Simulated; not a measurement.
## Li2TeH2O (built on the sites of a database entry of LiHO), mode at Γ of 311.7i cm⁻¹, pattern of space group no. 1: energy from the parent against largest atomic shift, fitted and tested on a withheld row

System: Li2TeH2O (built on the sites of a database entry of LiHO), mode at Γ of 311.7i cm⁻¹, pattern of space group no. 1, 2 Li, 2 H, 1 O and 1 Te in the cell. Cell as run: a = 4.245, b = 4.245, c = 4.281 Å, angles 90.0, 90.0, 90.0°, 6 atoms. From the study “Li2TeH2O (built on the sites of a database entry of LiHO): a soft mode frozen in”.

Method: DFT PBEsol, scalar-relativistic, plane waves, PAW. Settings shared by all rows: cutoff 420 eV. Each path keeps the symmetry of its pattern, so a lower phase may lie along a pattern not tried. Spin-orbit coupling is left out, which can matter for the heavy elements here. A phonon run warned that its eigensolver left some bands unconverged in a pass.

Results; the value marked ? is withheld:

| largest atomic shift (Å) | energy from the parent (meV/atom) |
| --- | --- |
| 0 | 0.000 |
| 0.04 | -0.056 |
| 0.08 | -0.216 |
| 0.14 | -0.606 |
| 0.22 | -1.212 |
| 0.32 | -1.529 |
| 0.45 | 0.253 |
| 0.6 | ? |

**Question.** Choose a law, fit it, and give the withheld energy from the parent (largest atomic shift = 0.6 Å).

**Law.** Measured from the parent, where it is zero, the energy is expanded in even powers of the amplitude, as for a mode whose two signs are alike. In symbols, E = c2 u² + c4 u⁴ + c6 u⁶, with energy from the parent in meV/atom.

**Fit.** Least squares on 6 rows gives c2 = -34.9812, c4 = 213.118 and c6 = -168.899.

| largest atomic shift (Å) | computed | fit | computed − fit |
| --- | --- | --- | --- |
| 0.04 | -0.056 | -0.0554 | -0.0006 |
| 0.08 | -0.216 | -0.2152 | -0.0008 |
| 0.14 | -0.606 | -0.6050 | -0.0010 |
| 0.22 | -1.212 | -1.2130 | 0.0010 |
| 0.32 | -1.529 | -1.5287 | -0.0003 |
| 0.45 | 0.253 | 0.2530 | 0.0000 |

The quadratic term is negative, so the parent is unstable along this mode; the fit's minimum lies at u = 0.304 Å, 1.55 meV/atom down.

**Prediction.** At largest atomic shift = 0.6 Å the law predicts 7.1467 meV/atom. The computed value is 7.745 meV/atom, 0.5983 above the prediction (8.4 % of it). The row lies beyond the fitted rows, so this is an extrapolation. The miss is 850 times the rms residual of the fit, 0.0007.

So the prediction fails: the law follows the fitted rows but not this one.

Measured cost of this study's runs, whether or not they are used above (Li2TeH2O, cutoff 420 eV), all on 8 threads of AMD EPYC 9R45 (Zen 5), shared host:

| run | level | atoms | k-mesh | q-mesh | runs | wall time |
| --- | --- | --- | --- | --- | --- | --- |
| SCF | PBEsol | 6 | 4×4×4 | – | 1 | 1 s |
| cell relaxation | PBEsol | 6 | 6×6×4 | – | 1 | 4 s |
| cell relaxation | PBEsol | 6 | 8×8×8 | – | 4 | 4.4 to 33 s each |
| SCF | PBEsol | 6 | 8×8×8 | – | 26 | 0.65 to 2.6 s each |
| DFPT phonons | PBEsol | 6 | 8×8×8 | – | 1 | 11 s |
| DFPT phonons | PBEsol | 6 | 8×8×8 | 4×4×4 | 1 | 5.8 min |
| SCF | PBEsol | 12 | 8×6×6 | – | 24 | 1.4 to 2.5 s each |
| cell relaxation | PBEsol | 12 | 8×6×6 | – | 3 | 54 s to 1.8 min each |
| cell relaxation | PBEsol | 6 | 6×6×6 | – | 1 | 5 s |
| DFPT phonons and Raman tensors | PBEsol | 6 | 6×6×6 | – | 1 | 1.9 min |
| cell relaxation | PBEsol | 6 | 8×8×6 | – | 1 | 2 s |
| DFPT phonons | PBEsol | 6 | 8×8×6 | – | 1 | 41 s |
| SCF | PBEsol, spin-orbit | 6 | 8×8×8 | – | 1 | 7.8 s |

[Hosts, paths, dates, database ids (printed as entryN), source tags and the programs' standing remarks are cut or masked in the printed files.]
